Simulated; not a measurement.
**Simulated STM of Rh(111)-(√3×√3)R30°-La, hcp site**

Wanted: filled- and empty-state images of Rh(111)-(√3×√3)R30°-La, hcp site.

Method: plane-wave DFT, PBE-D3(BJ), built-in PAW, in the first sound run; inputs show where later runs differ.

Most raw output is cut from this account.

### Step 1. Set-up

The cell holds 13 atoms: 12 Rh and 1 La. Cell: a = 4.654 Å, b = 4.654 Å, c = 26.785 Å, α = 90.0°, β = 90.0°, γ = 60.0°. Vacuum lies along c.

### Step 2. Relaxing the slab

The structure is relaxed first, because levels and dipoles at a surface follow the positions of the outer atoms.

Contents of input.yaml:

```yaml
crystal:
  lattice:
    - [4.6540305113, 0.0, 0.0]
    - [2.3270152556, 4.0305086528, 0.0]
    - [0.0, 0.0, 26.7850160291]
  atoms:
    - { symbol: Rh, position: [0.0, 0.0, 0.3173416059] }
    - { symbol: Rh, position: [0.33333333, 0.33333333, 0.3173416059] }
    - { symbol: Rh, position: [0.66666667, 0.66666667, 0.3173416059] }
    - { symbol: Rh, position: [0.0, 0.66666667, 0.3992504993] }
    - { symbol: Rh, position: [0.33333333, 0.0, 0.3992504993] }
    - { symbol: Rh, position: [0.66666667, 0.33333333, 0.3992504993] }
    - { symbol: Rh, position: [0.0, 0.33333333, 0.4811593927] }
    - { symbol: Rh, position: [0.33333333, 0.66666667, 0.4811593927] }
    - { symbol: Rh, position: [0.66666667, 0.0, 0.4811593927] }
    - { symbol: Rh, position: [0.0, 0.0, 0.5630682861] }
    - { symbol: Rh, position: [0.33333333, 0.33333333, 0.5630682861] }
    - { symbol: Rh, position: [0.66666667, 0.66666667, 0.5630682861] }
    - { symbol: La, position: [0.6666666667, 1.0, 0.6826583941] }
kpoints:
  mp_grid: { grid: [7, 7, 1] }
hamiltonian:
  xc: pbe
  dispersion: d3bj
scf:
  occupations: { method: fermi_dirac, width: 0.1 }
  convergence: { dr2_threshold: 1.0e-08 }
efield:
  axis: 3
  dipole_correction: true
  ramp_position: 0.97
  ramp_width: 0.06
relax:
  f_tol: 0.015
  max_steps: 90
  constraints: [{ sites: [0, 1, 2, 3, 4, 5] }]
output:
  write_potential: true
  write_density: true
  volumetric_format: npy
```

Command:

```bash
$ dft run input.yaml --threads 4 --pin off --max-ram 6144MiB --backend cpu --events-out ev --progress --plain --runs-dir out
```

It took 2.9 min on 4 threads of Arm Neoverse V2, shared host; peak memory 1.6 GiB; 11 min of CPU time.

Relaxation path:

| step | energy less that of the first step (eV) | largest force component (eV/Å) |
| --- | --- | --- |
| 1 | 0.0000 | 2.3083 |
| 2 | -0.5163 | 2.5646 |
| 3 | -1.1096 | 2.7311 |
| 4 | -1.6542 | 2.5609 |
| 5 | -2.1285 | 1.7538 |
| 6 | -2.3449 | 0.2601 |
| 7 | -2.3581 | 0.3623 |
| 8 | -2.4041 | 0.0266 |
| 9 | -2.4042 | 0.0034 |

Forces are held to the 6 operations that the run works with; a distortion that breaks them can't arise in this run.

The atoms that moved most (Å):

```
atom      dx      dy      dz  length
La13   0.000   0.000  -1.096   1.096
Rh12  -0.028  -0.048   0.017   0.058
Rh11  -0.028   0.048   0.017   0.058
Rh10   0.055   0.000   0.017   0.058
 Rh7   0.000   0.000  -0.040   0.040
 Rh8   0.000   0.000  -0.040   0.040
 Rh9   0.000   0.000  -0.023   0.023
```

Numbers from this step:

* energy at zero smearing: -83088.9230 eV
* work function, upper face: 2.494 eV
* work function, lower face: 5.132 eV
* dipole along the normal: 0.2735 e·Å
* step between the vacuum levels: -2.638 eV

The relaxation took 9 steps and lowered the energy by 2.4 eV; the largest force on the free atoms ends at 0.0034 eV/Å.

The work function of the upper face is 2.49 eV.

### Step 3. Images and spectra

This step: plane-wave DFT, PBE-D3(BJ), built-in PAW; Tersoff-Hamann images.

In the Tersoff-Hamann model the current follows the density of the states between the Fermi level and the bias, at the tip's place. That density is a faint tail, so the mesh is dense, empty bands are added and converged tightly, and narrow windows give the spectrum.

Contents of input.yaml:

```yaml
crystal:
  lattice:
    - [4.6540305113, 0.0, 0.0]
    - [2.3270152556, 4.0305086528, 0.0]
    - [0.0, 0.0, 26.7850160291]
  atoms:
    - { symbol: Rh, position: [-1.7e-09, 0.0, 0.3173416059] }
    - { symbol: Rh, position: [0.333333335, 0.3333333317, 0.3173416059] }
    - { symbol: Rh, position: [0.6666666667, 0.6666666683, 0.3173416059] }
    - { symbol: Rh, position: [0.0, 0.6666666667, 0.3992504993] }
    - { symbol: Rh, position: [0.3333333333, 0.0, 0.3992504993] }
    - { symbol: Rh, position: [0.6666666667, 0.3333333333, 0.3992504993] }
    - { symbol: Rh, position: [0.0, 0.3333333333, 0.4796509962] }
    - { symbol: Rh, position: [0.3333333333, 0.6666666667, 0.4796509962] }
    - { symbol: Rh, position: [0.6666666667, 0.0, 0.4803017504] }
    - { symbol: Rh, position: [0.011838139, 0.0, 0.5637196807] }
    - { symbol: Rh, position: [0.3214951943, 0.3451714724, 0.5637196807] }
    - { symbol: Rh, position: [0.6666666667, 0.6548285276, 0.5637196807] }
    - { symbol: La, position: [0.6666666667, 1.0, 0.6417318469] }
kpoints:
  mp_grid: { grid: [18, 18, 1] }
hamiltonian:
  xc: pbe
  dispersion: d3bj
scf:
  occupations: { method: fermi_dirac, width: 0.05 }
  convergence: { dr2_threshold: 1.0e-09 }
  n_extra_bands: 26
efield:
  axis: 3
  dipole_correction: true
  ramp_position: 0.97
  ramp_width: 0.06
output:
  band_densities:
    - { e_range: [-0.05, 0] }
    - { e_range: [-0.4, 0] }
    - { e_range: [-1.2, 0] }
    - { e_range: [0, 0.05] }
    - { e_range: [0, 0.4] }
    - { e_range: [0, 1.2] }
    - { e_range: [-2.0, -1.8] }
    - { e_range: [-1.8, -1.6] }
    - { e_range: [-1.6, -1.4] }
    - { e_range: [-1.4, -1.2] }
    - { e_range: [-1.2, -1.0] }
    - { e_range: [-1.0, -0.8] }
    - { e_range: [-0.8, -0.6] }
    - { e_range: [-0.6, -0.4] }
    - { e_range: [-0.4, -0.2] }
    - { e_range: [-0.2, 0.0] }
    - { e_range: [0.0, 0.2] }
    - { e_range: [0.2, 0.4] }
    - { e_range: [0.4, 0.6] }
    - { e_range: [0.6, 0.8] }
    - { e_range: [0.8, 1.0] }
    - { e_range: [1.0, 1.2] }
    - { e_range: [1.2, 1.4] }
    - { e_range: [1.4, 1.6] }
    - { e_range: [1.6, 1.8] }
    - { e_range: [1.8, 2.0] }
  band_residual_tolerance: 0.0001
  dos: { projected: true, e_range: [-5, 4] }
  write_potential: true
  write_density: true
  volumetric_format: npy
```

Run time: 3.1 min. Hardware: 4 threads; peak memory 3.2 GiB.

This step gave:

```yaml
energy_at_zero_smearing: -83088.9160 eV
work_function_upper_face: 2.482 eV
work_function_lower_face: 5.138 eV
dipole_along_the_normal: 0.2754 e·Å
decay_constant_at_minus_0p05_v: 0.7565 Å⁻¹
decay_constant_at_minus_0p4_v: 0.7686 Å⁻¹
decay_constant_at_minus_1p2_v: 0.8070 Å⁻¹
decay_constant_at_plus_0p05_v: 0.7487 Å⁻¹
decay_constant_at_plus_0p4_v: 0.7074 Å⁻¹
decay_constant_at_plus_1p2_v: 0.6008 Å⁻¹
step_between_the_vacuum_levels: -2.656 eV
```

Tip height over the top atom over a1 and a2. Constant current at the density 2.830e-03 e/Å^3, sample bias +1.2 V.

Ten even steps from '_' (3.88 Å) to '@' (4.04 Å):
```
**%%%%@@@@%%##++==::..____..--++
**##%%@@@@@@%%##++--::....::--==
**##%%@@@@@@%%%%**++==--::----++
**##%%@@@@@@@@%%%%##**++======++
##%%%%@@@@@@@@@@@@%%##****++****
##%%%%@@@@@@@@@@@@@@%%%%########
%%%%@@@@@@@@@@@@@@@@@@%%%%%%%%%%
@@@@@@@@@@@@@@@@@@@@@@@@@@@@@@@@
@@@@@@@@%%%%%%%%%%%%%%@@@@@@@@@@
@@@@@@@@%%%%##########%%%%@@@@@@
@@@@@@@@%%##****++****##%%%%@@@@
@@@@@@%%%%##**++======++**##%%@@
@@@@@@%%%%**++==--::----++**##%%
%%@@@@@@%%##++--::....::--==**##
%%%%@@@@%%##++==::..____..--++**
##%%@@@@%%##**==--..______::==++
```
Columns: a1 from 0 to 0.938; rows upwards: a2 from 0 to 0.938.

Tip height over the top atom over a1 and a2. Constant current at the density 2.654e-05 e/Å^3, sample bias -0.05 V.

Values in Å, 16 rows by 16 columns:
```
4.004 3.994 3.987 3.984 3.986 3.992 4.001 4.012 4.023 4.033 4.039 4.041 4.040 4.035 4.026 4.015
4.007 3.996 3.988 3.983 3.983 3.986 3.994 4.003 4.014 4.024 4.032 4.036 4.037 4.034 4.027 4.017
4.007 3.997 3.989 3.983 3.980 3.982 3.987 3.995 4.004 4.013 4.022 4.027 4.030 4.029 4.024 4.017
4.006 3.997 3.989 3.983 3.979 3.978 3.981 3.987 3.994 4.002 4.010 4.016 4.020 4.021 4.018 4.013
4.002 3.996 3.989 3.983 3.979 3.977 3.978 3.981 3.986 3.993 3.999 4.005 4.009 4.011 4.010 4.007
3.997 3.993 3.988 3.983 3.980 3.978 3.977 3.979 3.982 3.986 3.990 3.994 3.998 4.000 4.001 3.999
3.991 3.989 3.986 3.984 3.982 3.980 3.980 3.980 3.981 3.983 3.985 3.987 3.989 3.991 3.992 3.992
3.985 3.985 3.985 3.984 3.984 3.984 3.984 3.985 3.985 3.985 3.985 3.984 3.984 3.984 3.984 3.985
3.980 3.981 3.983 3.985 3.987 3.989 3.991 3.992 3.992 3.991 3.989 3.986 3.984 3.982 3.980 3.980
3.977 3.979 3.982 3.986 3.990 3.994 3.998 4.000 4.001 3.999 3.997 3.993 3.988 3.983 3.980 3.978
3.977 3.978 3.981 3.986 3.993 3.999 4.005 4.009 4.011 4.010 4.007 4.002 3.996 3.989 3.983 3.979
3.979 3.978 3.981 3.987 3.994 4.002 4.010 4.016 4.020 4.021 4.018 4.013 4.006 3.997 3.989 3.983
3.983 3.980 3.982 3.987 3.995 4.004 4.013 4.022 4.027 4.030 4.029 4.024 4.017 4.007 3.997 3.989
3.988 3.983 3.983 3.986 3.994 4.003 4.014 4.024 4.032 4.036 4.037 4.034 4.027 4.017 4.007 3.996
3.994 3.987 3.984 3.986 3.992 4.001 4.012 4.023 4.033 4.039 4.041 4.040 4.035 4.026 4.015 4.004
3.999 3.991 3.985 3.985 3.989 3.997 4.008 4.019 4.030 4.038 4.042 4.042 4.039 4.032 4.022 4.010
```
Columns: a1 from 0 to 0.938; rows upwards: a2 from 0 to 0.938.

Tip height over the top atom over a1 and a2. Constant current at the density 1.380e-03 e/Å^3, sample bias -0.4 V.

Ten even steps from '_' (2.40 Å) to '@' (2.65 Å):
```
==::......::==++##%%@@@@@@%%##**
==--........--==**##%%@@@@%%##**
++--..______..--==++**##%%%%##**
==--::________..::==++****##****
==--::..________..::--==++++++++
--::::..__________..::::----==--
::::....__________........::::::
................................
____........::::::::::....______
______..::::----==----::::..____
______..::--==++++++++==--::..__
______..::==++****##****==--::__
______..--==++**##%%%%##**++--..
........--==**##%%@@@@%%##**==--
::......::==++##%%@@@@@@%%##**==
--::....::--++**%%@@@@@@@@%%##++
```
Columns: a1 from 0 to 0.938; rows upwards: a2 from 0 to 0.938.

Tip height over the top atom over a1 and a2. Constant current at the density 2.790e-03 e/Å^3, sample bias -1.2 V.

Ten even steps from '_' (2.37 Å) to '@' (2.69 Å):
```
==::......::==++##%%@@@@@@%%##**
==--........--==**##%%@@@@%%##**
++--..______..--==++####%%%%##**
==--::..______..::==++****##****
==--::..________..::--==++++++++
--::::..__________..::::----====
::::....__________........::::::
................................
____........::::::::::....______
______..::::----====--::::..____
______..::--==++++++++==--::..__
______..::==++****##****==--::..
______..--==++####%%%%##**++--..
........--==**##%%@@@@%%##**==--
::......::==++##%%@@@@@@%%##**==
--::....::--++**%%@@@@@@@@%%##++
```
Columns: a1 from 0 to 0.938; rows upwards: a2 from 0 to 0.938.

Density over a1 and a2. Constant height 4 Å over the top atom, sample bias -1.2 V.

Values in units of 1e-4 e/Å³, 16 rows by 16 columns:
```
2.9 2.8 2.8 2.8 2.8 2.8 2.9 3.0 3.1 3.2 3.2 3.2 3.2 3.2 3.1 3.0
2.9 2.9 2.8 2.8 2.8 2.8 2.8 2.9 3.0 3.1 3.1 3.2 3.2 3.2 3.1 3.0
2.9 2.9 2.8 2.8 2.7 2.7 2.8 2.8 2.9 3.0 3.1 3.1 3.1 3.1 3.1 3.0
2.9 2.9 2.8 2.8 2.7 2.7 2.7 2.8 2.8 2.9 3.0 3.0 3.0 3.1 3.0 3.0
2.9 2.9 2.8 2.8 2.7 2.7 2.7 2.7 2.8 2.8 2.9 2.9 3.0 3.0 3.0 2.9
2.9 2.8 2.8 2.8 2.7 2.7 2.7 2.7 2.7 2.8 2.8 2.8 2.9 2.9 2.9 2.9
2.8 2.8 2.8 2.8 2.7 2.7 2.7 2.7 2.7 2.8 2.8 2.8 2.8 2.8 2.8 2.8
2.8 2.8 2.8 2.8 2.8 2.8 2.8 2.8 2.8 2.8 2.8 2.8 2.8 2.8 2.8 2.8
2.7 2.7 2.8 2.8 2.8 2.8 2.8 2.8 2.8 2.8 2.8 2.8 2.8 2.7 2.7 2.7
2.7 2.7 2.7 2.8 2.8 2.8 2.9 2.9 2.9 2.9 2.9 2.8 2.8 2.8 2.7 2.7
2.7 2.7 2.7 2.8 2.8 2.9 2.9 3.0 3.0 3.0 2.9 2.9 2.9 2.8 2.8 2.7
2.7 2.7 2.7 2.8 2.8 2.9 3.0 3.0 3.0 3.1 3.0 3.0 2.9 2.9 2.8 2.8
2.8 2.7 2.7 2.8 2.8 2.9 3.0 3.1 3.1 3.1 3.1 3.1 3.0 2.9 2.9 2.8
2.8 2.8 2.8 2.8 2.8 2.9 3.0 3.1 3.1 3.2 3.2 3.2 3.1 3.0 2.9 2.9
2.8 2.8 2.8 2.8 2.8 2.9 3.0 3.1 3.2 3.2 3.2 3.2 3.2 3.1 3.0 2.9
2.9 2.8 2.8 2.8 2.8 2.9 2.9 3.0 3.1 3.2 3.2 3.2 3.2 3.2 3.1 3.0
```
Columns: a1 from 0 to 0.938; rows upwards: a2 from 0 to 0.938.

Local density of states 4 A over the top atom against energy, zero at the Fermi level; values in e/(Å³ eV):

```csv
energy (eV),mean over the cell,over La (atom 13)
-1.90,5.0e-5,6.2e-5
-1.70,4.5e-5,6.0e-5
-1.50,2.0e-4,2.5e-4
-1.30,1.5e-4,1.7e-4
-1.10,1.5e-4,1.6e-4
-0.90,1.8e-4,2.1e-4
-0.70,8.3e-5,1.1e-4
-0.50,2.1e-4,2.4e-4
-0.30,2.2e-4,2.5e-4
-0.10,6.0e-4,6.5e-4
-0.03,5.3e-4,5.7e-4
0.03,5.9e-4,6.1e-4
0.10,6.4e-4,6.6e-4
0.30,8.0e-4,7.8e-4
0.50,0.00126,0.00121
0.70,0.00233,0.00217
0.90,0.00438,0.00386
1.10,0.00475,0.00374
1.30,0.00264,0.00254
1.50,0.00287,0.00342
1.70,0.00290,0.00443
1.90,0.00362,0.00681
```

States from -0.4 to 0 eV. The planar mean of the window's density by height over the top atom:

```csv
height over the top atom (Å),planar mean of the window's density (e/Å³)
1.50,0.00357
1.75,0.00297
2.00,0.00238
2.25,0.00184
2.50,0.00138
2.75,0.00101
3.00,7.2e-4
3.25,5.1e-4
3.50,3.5e-4
3.75,2.4e-4
4.00,1.6e-4
4.25,1.1e-4
4.50,7.5e-5
4.75,5.0e-5
5.00,3.3e-5
5.25,2.2e-5
5.50,1.4e-5
5.75,9.5e-6
6.00,6.2e-6
6.25,4.0e-6
6.50,2.6e-6
6.75,1.7e-6
7.00,1.1e-6
7.25,6.8e-7
```

Projected DOS per atom over height of the atomic layer and energy from the Fermi level. Layers: Rh3 Rh3 Rh3 Rh3 La from below.

Values in states/eV, 22 rows by 5 columns, each cell a mean:
```
 0.2  0.3  0.2  0.3  2.8
 0.2  0.1  0.1  0.4  3.7
 0.2  0.2  0.2  0.4  7.5
 0.2  0.2  0.2  0.3 23.2
 0.3  0.2  0.2  0.2  5.2
 0.3  0.2  0.3  0.4  3.0
 0.4  0.2  0.3  0.5  2.4
 1.1  1.3  1.2  0.9  1.3
 1.9  2.1  2.0  1.1  1.0
 1.8  1.5  1.3  1.2  0.9
 1.7  1.1  1.2  1.4  0.7
 2.1  1.3  1.5  1.6  1.1
 1.7  1.0  1.5  1.5  1.1
 1.9  1.3  1.4  2.0  1.0
 1.9  0.9  0.9  1.6  0.8
 2.4  1.7  1.7  2.0  0.7
 2.0  2.2  2.1  2.5  0.7
 1.2  1.5  1.5  1.6  0.4
 1.1  1.1  1.3  1.3  0.3
 1.2  1.2  1.2  1.3  0.2
 1.4  1.4  1.2  1.6  0.2
 1.3  1.6  1.4  1.2  0.2
```
Columns: height of the atomic layer (Å) from 8.5 to 17.2; rows upwards: energy from the Fermi level (eV) from -4.97 to 3.64.

Band density in the ca plane at fractional y = 0.000, with atoms of Rh and La within 0.2 Å of it.

Ten steps, logarithmic in the rise over the least value, from '0' (0.00 × 1e-2 Å⁻³) to '9' (8.83 × 1e-2 Å⁻³), each cell a mean:
```
88874011100011111477644321111100000000000000
56652011110244431245532221111100000000000000
23321011101477652112211122221100000000000000
11110011101578863100010133332110000000000000
21110012111578863110010133332110000000000000
22211345431356642111111123321100000000000000
11112578763122221011111112211100000000000000
11112689973001100011111111111100000000000000
11112588873011100012211111111100000000000000
45421356652011110134433211111000000000000000
77663123320011110256664321111000000000000000
99985101100011101478865321111000000000000000
```
Columns run along c (16.0 Å, from fractional 0.30 to 0.90 of the cell), rows up along a (4.7 Å). Atoms in or near the plane, at fractional coordinates: Rh at (0.32, 0.00), Rh at (0.40, 0.33), Rh at (0.48, 0.67), Rh at (0.56, 0.01), La at (0.64, 0.67).

Band density in the ca plane at fractional y = 0.000, with atoms of Rh and La within 0.2 Å of it.

Values in Å⁻³, 7 rows by 16 columns, each cell a mean:
```
0.21 0.07 0.01 0.00 0.02 0.01 0.07 0.11 0.02 0.01 0.00 0.00 0.00 0.00 0.00 0.00
0.02 0.01 0.01 0.00 0.12 0.09 0.01 0.02 0.01 0.02 0.01 0.00 0.00 0.00 0.00 0.00
0.01 0.00 0.01 0.01 0.14 0.13 0.01 0.00 0.01 0.03 0.01 0.00 0.00 0.00 0.00 0.00
0.01 0.01 0.10 0.04 0.04 0.04 0.00 0.01 0.01 0.01 0.01 0.00 0.00 0.00 0.00 0.00
0.01 0.02 0.23 0.12 0.00 0.00 0.00 0.01 0.00 0.00 0.00 0.00 0.00 0.00 0.00 0.00
0.06 0.02 0.09 0.06 0.01 0.01 0.02 0.05 0.01 0.00 0.00 0.00 0.00 0.00 0.00 0.00
0.31 0.10 0.01 0.01 0.00 0.00 0.08 0.19 0.03 0.01 0.00 0.00 0.00 0.00 0.00 0.00
```
Columns run along c (16.0 Å, from fractional 0.30 to 0.90 of the cell), rows up along a (4.7 Å). Atoms in or near the plane, at fractional coordinates: Rh at (0.32, 0.00), Rh at (0.40, 0.33), Rh at (0.48, 0.67), Rh at (0.56, 0.01), La at (0.64, 0.67).

(Continued in part 2 of 2.)

[Logs are printed without paths, hosts, clocks, repeated set-up lines and the standing remarks that a program may print on its own settings, such as how far it seeks lower states.]

[Hosts, paths, dates, database ids (printed as entryN), source tags and the programs' standing remarks are cut or masked in the printed files.]
